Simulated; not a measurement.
# Metal on semiconductor: SiC/AlN/Zr, part 3 of 5

Wanted: barrier heights, local density of states and T(E) for SiC/AlN/Zr. The semiconductor is SiC zinc blende(111), undoped, with its far face capped by hydrogen, and the metal is Zr hcp(0001), with AlN wurtzite(0001) between them (whole bilayers). After relaxation the nearest pair at the metal is Zr–Al at 3.11 Å, at a slant. The common net has a side of 3.097 Å, which strains the semiconductor by +0.0 %, the layer between by -1.1 % and the metal by -4.1 %, against typed lattice constants near PBE's. The first steps treat the bulk crystals alone.

PBE DFT, plane waves, PAW files (the session's first sound run).

So far. Step 4 (Relaxing the interfaces): The largest force component on a free atom ends at 0.0067 eV/Å. At one or more of this run's solves the program warned of density in the dipole ramp over its bound, where dipole, forces and levels can be off.

## (5) The contact's transmission, atomic planes in the barrier 4, gap between the electrodes 7.6 Å

This step: PBE DFT, plane waves, PAW files; ballistic transmission by layer matching between semi-infinite leads.

System of this step: SiC/AlN/Zr. The cell holds 31 atoms: 7 C, 7 Si, 2 N, 2 Al, 12 Zr and 1 H. Cell: a = 3.097 Å, b = 3.097 Å, c = 68.116 Å, α = 90.0°, β = 90.0°, γ = 120.0°. Regions: left electrode, 14 atoms (7 C and 7 Si); barrier, 4 atoms (2 N and 2 Al); right electrode, 12 atoms (12 Zr). Vacuum lies along c.

The semiconductor is one lead and the metal the other. The lead's open channels mark its band edges against the Fermi level.

input.yaml reads:

```yaml
crystal:
  lattice:
    - [3.097, 0.0, 0.0]
    - [-1.5485, 2.6820806755, 0.0]
    - [0.0, 0.0, 68.1155164105]
  atoms:
    - { symbol: C, position: [0.66666667, 0.33333333, 0.1189156367] }
    - { symbol: Si, position: [0.0, 0.0, 0.1281955976] }
    - { symbol: C, position: [0.0, 0.0, 0.156038932] }
    - { symbol: Si, position: [0.33333333, 0.66666667, 0.165318893] }
    - { symbol: C, position: [0.33333333, 0.66666667, 0.1931622273] }
    - { symbol: Si, position: [0.66666667, 0.33333333, 0.2024421883] }
    - { symbol: C, position: [0.66666667, 0.33333333, 0.2302855226] }
    - { symbol: Si, position: [0.0, 0.0, 0.2395654836] }
    - { symbol: C, position: [0.0, 0.0, 0.2674088179] }
    - { symbol: Si, position: [0.33333333, 0.66666667, 0.2766887789] }
    - { symbol: C, position: [0.33333333, 0.66666667, 0.3045321132] }
    - { symbol: Si, position: [0.66666667, 0.33333333, 0.3138120742] }
    - { symbol: C, position: [0.66666667, 0.33333333, 0.3418989486] }
    - { symbol: Si, position: [0.0, 0.0, 0.35046387] }
    - { symbol: "N", position: [0.0, 0.0, 0.3770966883] }
    - { symbol: Al, position: [0.33333333, 0.66666667, 0.3869923921] }
    - { symbol: "N", position: [0.33333333, 0.66666667, 0.414424197] }
    - { symbol: Al, position: [0.0, 0.0, 0.4247691561] }
    - { symbol: Zr, position: [0.33333333, 0.66666667, 0.4621091868] }
    - { symbol: Zr, position: [0.66666667, 0.33333333, 0.5006181701] }
    - { symbol: Zr, position: [0.33333333, 0.66666667, 0.5406323552] }
    - { symbol: Zr, position: [0.66666667, 0.33333333, 0.5802546935] }
    - { symbol: Zr, position: [0.33333333, 0.66666667, 0.6198770319] }
    - { symbol: Zr, position: [0.66666667, 0.33333333, 0.6594993703] }
    - { symbol: Zr, position: [0.33333333, 0.66666667, 0.6991217086] }
    - { symbol: Zr, position: [0.66666667, 0.33333333, 0.738744047] }
    - { symbol: Zr, position: [0.33333333, 0.66666667, 0.7783663853] }
    - { symbol: Zr, position: [0.66666667, 0.33333333, 0.8179887237] }
    - { symbol: Zr, position: [0.33333333, 0.66666667, 0.8576110621] }
    - { symbol: Zr, position: [0.66666667, 0.33333333, 0.8972334004] }
    - { symbol: H, position: [0.66666667, 0.33333333, 0.1027665996] }
kpoints:
  mp_grid: { grid: [12, 12, 1] }
scf:
  occupations: { method: fermi_dirac, width: 0.1 }
  max_iter: 150
hamiltonian:
  xc: pbe
efield:
  axis: 3
  dipole_correction: true
output:
  transmission:
    kmesh: [18, 18]
    e_range: [-2.5, 2.5]
    de: 0.05
    leads: [[5, 7], [24, 26]]
  dos: { projected: true, e_range: [-6, 5], de: 0.05 }
  write_potential: true
  write_density: true
  volumetric_format: npy
  elf: true
```

Started as:

```sh
$ dft run input.yaml --threads 4 --pin off --max-ram 16384MiB --backend cpu --events-out ev --progress --plain --runs-dir out
```

Numbers of over 12 decimals in the logs are rounded to 6 here.

Log:

```text
[...]
Crystal: 31 atoms, lattice volume = 565.795 Å³
Basis set: ecut = 420 eV, 10979 PW (Γ)
Bands: 140, of which v1, the nominal top of the filled ones, is band 109 counted from 1 (108 counted from 0)
Symmetry: 6 space group operations
[...]
k-points: 19 of 144 (time reversal used)
[...]
SCF iter   1: F=—  HF=-58279.246734 eV  |F-HF|=—  |Δ(HF+E_count)|=         —  Δρ=6.03e-3  dr2=4.26e1  ethr=1.77e-3  p=-0.028 e·Å  D=-8.84e-3 V/Å  ΔV_dip=0.60 eV  dr2_dipole=2.29e1  V_vac-E_F(+/−)=4.31/3.80 eV  ⟨swp⟩=8.5  Hψ=13215  notcnv=0  defer=17
[...]
SCF iter  20: F=-58278.907528 eV  HF=-58278.907528 eV  |F-HF|=2.75e-8  |Δ(HF+E_count)|=   1.19e-8  Δρ=1.25e-6  dr2=5.24e-8  ethr=4.61e-11  p=-0.068 e·Å  D=-2.18e-2 V/Å  ΔV_dip=1.48 eV  dr2_dipole=4.07e-11  V_vac-E_F(+/−)=4.13/2.75 eV  ⟨swp⟩=28.3  Hψ=9228  notcnv=0
[...]
SCF 1 converged in 20 iterations: F = -58278.907528 eV  dr2 = 5.24e-8
[...]
transmission: 215 of 2146 steps passed
transmission: 430 of 2146 steps passed
[...]
transmission: 2146 of 2146 steps passed
WARN: The output density's exchange-correlation potential varies sharply where the density is thin. Do not read a vacuum level from v_tot or v_xc, or from such a field of the output density. On a cell that repeats whose density bears no net charge and no dipole along the vacuum's axis use v_es (v_loc + v_h of the components); under efield.dipole_correction with no amplitude use v_es + v_field, which holds any externa [...]
SCF converged after 20 iterations
Free energy (F): -58278.907528 eV
[...]
Internal energy: -58278.399298 eV  (E = F + TS)
E sigma→0 (E₀):  -58278.653413 eV
Entropy (-TS):   -0.508230 eV (-16.395 meV/atom)
Fermi energy:    9.892239 eV
Dipole field:    D = -0.021766 V/Å  (p = -0.068057 e·Å, saw-weighted, corrected)
Work function:   Φ+ = 4.1279 eV (in doubt: plateau slope 6.7e-1 eV/Å)   Φ− = 2.7472 eV
[...]
--- Band table (eV; the first three rows and the last of 19) ---
  k-point 0: bands = [... 105 lower, 10.1829, 10.2451, 10.4093, 10.5480, 10.9363, 10.9363, 10.9408, 10.9408, ... 27 higher]
  k-point 1: bands = [... 105 lower, 10.1192, 10.1640, 10.2097, 10.2650, 10.6909, 10.7016, 10.7515, 10.7847, ... 27 higher]
  k-point 2: bands = [... 105 lower, 9.8625, 9.9069, 9.9703, 10.0240, 10.1821, 10.2315, 10.3612, 10.4210, ... 27 higher]
  k-point 18: bands = [... 105 lower, 9.0514, 9.2152, 9.3116, 9.5262, 10.0016, 10.0098, 10.0121, 10.0221, ... 27 higher]
--- Transmission ---
  basis      : 73 plane waves across, 58 finite elements along
  points     : 37, standing for a mesh of 18 x 18
  energies   : 101 from -2.500000 to 2.500000 eV about the Fermi level, 0.050000 eV apart; the leads are filled to 0.000000 eV, and channels, transmission and decay are at 0.000000 eV
  crystal 0  : C1Si1, at the sites [5, 7], period 2.5287 Å, over 15.17 Å; its Hamiltonian steps by up to 124.3 meV: too much for a lead, lay more layers or, if its atoms are ordered, name the step of that order
    offset         : up to 0.0000 Å between an atom of the period and one for which it stands
    channels       : 2.777778e-2 a spin
    conductance    : none, the energies end too early or step too widely for 300 K: set another output.transmission.e_range or a lower de, or, where they end at an eighth of basis.ecutwfc, a higher one
    slowest decay  : 0.0652 /Å at (0.4444, 0.0556)
  crystal 1  : Zr2, at the sites [24, 26], period 5.3978 Å, over 26.99 Å; its Hamiltonian steps by up to 7.2 meV
[...]
channels       : 7.191358e-1 a spin
[...]
slowest decay  : 0.0081 /Å at (0.1667, 0.0556)
  junction   : crystal 0 to crystal 1, 16.95 to 44.27 Å
    transmission   : 5.569473e-3 a spin
[...]
```

It took 4.7 min on 4 threads of Arm Neoverse V1, shared host; peak memory 2.9 GiB.

In the SCF lines HF is the Harris–Foulkes energy and dr2 the Hartree energy of the density residual, in eV; the loop may stop once dr2 is under the threshold and the program's other checks hold. Hψ counts applications of the Hamiltonian.

Numbers from this step:

```yaml
free_energy: -58278.9075 eV
fermi_energy: 9.892 eV
level_to_which_the_leads_are_filled: 0 eV from the Fermi level
transmission_at_the_fermi_level_a_spin_zone_mean: 0.005569
channels_of_the_lower_lead: 0.02778
channels_of_the_upper_lead: 0.7191
potential_step_in_the_lower_lead: 124.3 meV
potential_step_in_the_upper_lead: 7.2 meV
```

One spin. Table of transmission, zone mean by energy, zero at the Fermi level:

energy (eV), transmission, zone mean and a bar:
```
    -2.50      0.013 ###
    -2.35      0.007 ##
    -2.25      0.005 #
    -2.10      0.002 
    -1.95      0.000 
    -1.80      0.000 
    -1.70      0.000 
    -1.55      0.000 
    -1.40      0.000 
    -1.30      0.000 
    -1.15      0.000 
    -1.00      0.000 
    -0.90      0.000 
    -0.75      0.000 
    -0.60      0.000 
    -0.45      0.000 
    -0.35      0.000 
    -0.20      0.000 
    -0.05      0.002 
     0.00      0.006 #
     0.05      0.007 ##
     0.10      0.018 #####
     0.20      0.002 #
     0.35      0.000 
     0.45      0.003 #
     0.60      0.018 #####
     0.75      0.022 ######
     0.90      0.022 #####
     1.00      0.021 #####
     1.15      0.022 #####
     1.30      0.021 #####
     1.40      0.021 #####
     1.55      0.025 ######
     1.70      0.031 ########
     1.80      0.041 ##########
     1.95      0.080 ####################
     2.10      0.118 ##############################
     2.25      0.099 #########################
     2.35      0.106 ###########################
     2.50      0.106 ###########################
```

One spin. Table of open channels, zone mean by energy, zero at the Fermi level:

```
energy (eV)  lower lead  upper lead
     -2.400       0.769       0.833
     -2.200       0.620       0.917
     -2.000       0.435        0.75
     -1.800       0.287       0.590
     -1.600      0.0648       0.590
     -1.400           0       0.645
     -1.200           0       0.787
     -1.000           0       0.991
     -0.800           0        1.18
     -0.600           0        1.32
     -0.400           0       0.917
     -0.200           0       0.682
      0.000      0.0278       0.719
      0.200      0.0648        1.13
      0.400       0.120        1.21
      0.600       0.176        1.16
      0.800       0.213        1.12
      1.000       0.306       0.991
      1.200       0.343       0.858
      1.400       0.361        1.02
      1.600       0.472       0.997
      1.800       0.565        1.13
      2.000       0.602        1.26
      2.200       0.639        1.20
      2.400       0.843        1.13
```

Transmission over k1 and k2. At 0.0000 eV from the Fermi level.

Values, 12 rows by 16 columns, each cell a mean:
```
0.014 0.101 0.000 0.000 0.000 0.000 0.000 0.000 0.115 0.000 0.000 0.000 0.000 0.000 0.000 0.000
0.000 0.000 0.000 0.000 0.000 0.000 0.000 0.000 0.000 0.000 0.000 0.000 0.000 0.000 0.000 0.000
0.000 0.000 0.000 0.000 0.000 0.000 0.000 0.000 0.000 0.000 0.000 0.000 0.000 0.000 0.000 0.000
0.000 0.000 0.000 0.000 0.000 0.000 0.000 0.000 0.000 0.000 0.000 0.000 0.000 0.000 0.000 0.000
0.000 0.000 0.000 0.000 0.000 0.000 0.000 0.000 0.000 0.000 0.000 0.000 0.000 0.000 0.000 0.000
0.141 0.101 0.000 0.000 0.000 0.000 0.000 0.000 0.000 0.000 0.000 0.000 0.000 0.000 0.000 0.115
0.000 0.000 0.000 0.000 0.000 0.000 0.000 0.000 0.000 0.000 0.000 0.000 0.000 0.000 0.000 0.000
0.000 0.000 0.000 0.000 0.000 0.000 0.000 0.000 0.000 0.000 0.000 0.000 0.000 0.000 0.000 0.000
0.000 0.000 0.000 0.000 0.000 0.000 0.000 0.000 0.000 0.000 0.000 0.000 0.000 0.000 0.000 0.000
0.000 0.000 0.000 0.000 0.000 0.000 0.000 0.000 0.000 0.000 0.000 0.000 0.000 0.000 0.000 0.000
0.000 0.000 0.000 0.000 0.000 0.000 0.000 0.000 0.057 0.000 0.000 0.000 0.000 0.000 0.000 0.057
0.127 0.000 0.000 0.000 0.000 0.000 0.000 0.000 0.184 0.000 0.000 0.000 0.000 0.000 0.000 0.057
```
Columns: k1 (b1) from -0.5 to 0.444; rows upwards: k2 (b2) from -0.5 to 0.444.

Projected DOS an atom over height of the atomic layer and energy from the Fermi level. Layers: H C Si C Si C Si C Si C Si C Si C Si N Al N Al Zr Zr Zr Zr Zr Zr Zr Zr Zr Zr Zr Zr; projections on atoms miss part of the total, and the computed bands can run out at the top of the range; a column is the mean of 2 neighbouring layers, the last of those left over.

Ten even steps from '0' (0.00 states/eV) to '9' (2.15 states/eV), each cell a mean:
```
0000000003444445
0000000003655556
0000000002555554
0000000002555555
0000000003777778
0000000003777769
0000000002333349
0000000003555556
0000000003666677
0000000002666666
0000000003334434
0011000004666665
1111100003555555
1222210011444442
1222221020222221
1222222130011100
1322222120000000
1222222220000000
1222222330000000
1121122230000000
1111122320000000
2111112310000000
```
Columns: height of the atomic layer (Å) from 7.55 to 61.1 (not evenly spaced); rows upwards: energy from the Fermi level (eV) from -6 to 2.4.

Electrostatic potential energy in the ca plane at fractional y = 0.667, with atoms of Si and C and Al and N and Zr within 0.2 Å of it. With pseudopotentials it is smooth inside the atoms' cores, unlike the true potential.

Values in eV, 5 rows by 16 columns, each cell a mean:
```
  8  10   9  -1   7   1   3   9   8  10   4   3  11   7  10   3
  4   5   8   3   9   5   5   8   2   9   6   6   9  -3   6   5
-23 -20 -17  -5  11  10   9   2  -5  -2 -23  10   0 -44 -10  10
-31 -28 -28 -12  11  11   9   0  -1  -7 -37   9  -3 -52 -15  11
 -3  -1   4   4  10   7   7   6  -3   7   2   8   6 -17   2   8
```
Columns run along c (16.0 Å, from fractional 0.26 to 0.50 of the cell; values clipped at the 3rd and 97th percentile), rows up along a (3.1 Å). Atoms in or near the plane, at fractional coordinates: Si at (0.28, 0.33), C at (0.30, 0.33), Al at (0.39, 0.33), N at (0.41, 0.33), Zr at (0.46, 0.33).

Valence density in the ca plane at fractional y = 0.667, with atoms of Si and C and Al and N and Zr within 0.2 Å of it. It is the smooth field of the valence electrons, not physical close to the nuclei.

Values in e/Å³, 5 rows by 16 columns, each cell a mean:
```
0.5 0.2 0.2 0.3 0.3 0.7 0.3 0.4 0.3 0.1 0.2 0.2 0.2 0.2 0.2 0.4
0.5 0.2 0.4 0.4 0.2 0.5 0.3 0.3 0.3 0.2 0.4 0.2 0.2 0.6 0.3 0.3
0.3 0.4 1.2 0.8 0.1 0.1 0.1 0.2 0.1 0.7 2.1 0.3 0.5 3.2 1.0 0.2
0.2 0.4 1.4 1.0 0.1 0.1 0.1 0.1 0.1 0.9 2.8 0.3 0.6 3.7 1.3 0.2
0.5 0.3 0.6 0.5 0.2 0.3 0.2 0.3 0.2 0.3 0.8 0.2 0.2 1.3 0.4 0.2
```
Columns run along c (16.0 Å, from fractional 0.26 to 0.50 of the cell), rows up along a (3.1 Å). Atoms in or near the plane, at fractional coordinates: Si at (0.28, 0.33), C at (0.30, 0.33), Al at (0.39, 0.33), N at (0.41, 0.33), Zr at (0.46, 0.33).

ELF in the ca plane at fractional y = 0.667, with atoms of Si and C and Al and N and Zr within 0.2 Å of it. It is the smooth field of the valence electrons, not physical close to the nuclei.

Ten even steps from '0' (0.02) to '9' (0.91), each cell a mean:
```
53457763112454335799842478741012322466321123
53456763002454335899842478741012212476421224
42357874235787423578632367631357763343123311
10146643687888410133311244103788985211378851
00023223896257400000000010003984586200684683
00022123996147400000000000003983486201683583
10146633787788410123210233103788885211378861
42257874346887422577621367631467874343134421
```
Columns run along c (16.0 Å, from fractional 0.25 to 0.48 of the cell), rows up along a (3.1 Å). Atoms in or near the plane, at fractional coordinates: Si at (0.28, 0.33), C at (0.30, 0.33), Al at (0.39, 0.33), N at (0.41, 0.33), Zr at (0.46, 0.33).

The semiconductor's channels close between -1.55 and -0.15 eV. In the worse lead the potential repeats within 124 meV, which the program flags as too much for a lead, so a field runs through the lead, as a polar stacking gives, or the lead is short. At one or more of this run's solves the program warned of density in the dipole ramp over its bound, where dipole, forces and levels can be off.

(Part 3 of 5 ends here.)

[Logs are printed without paths, hosts, clocks, repeated set-up lines and the standing remarks that a program may print on its own settings, such as how far it seeks lower states.]

[Hosts, paths, dates, database ids (printed as entryN), source tags and the programs' standing remarks are cut or masked in the printed files.]
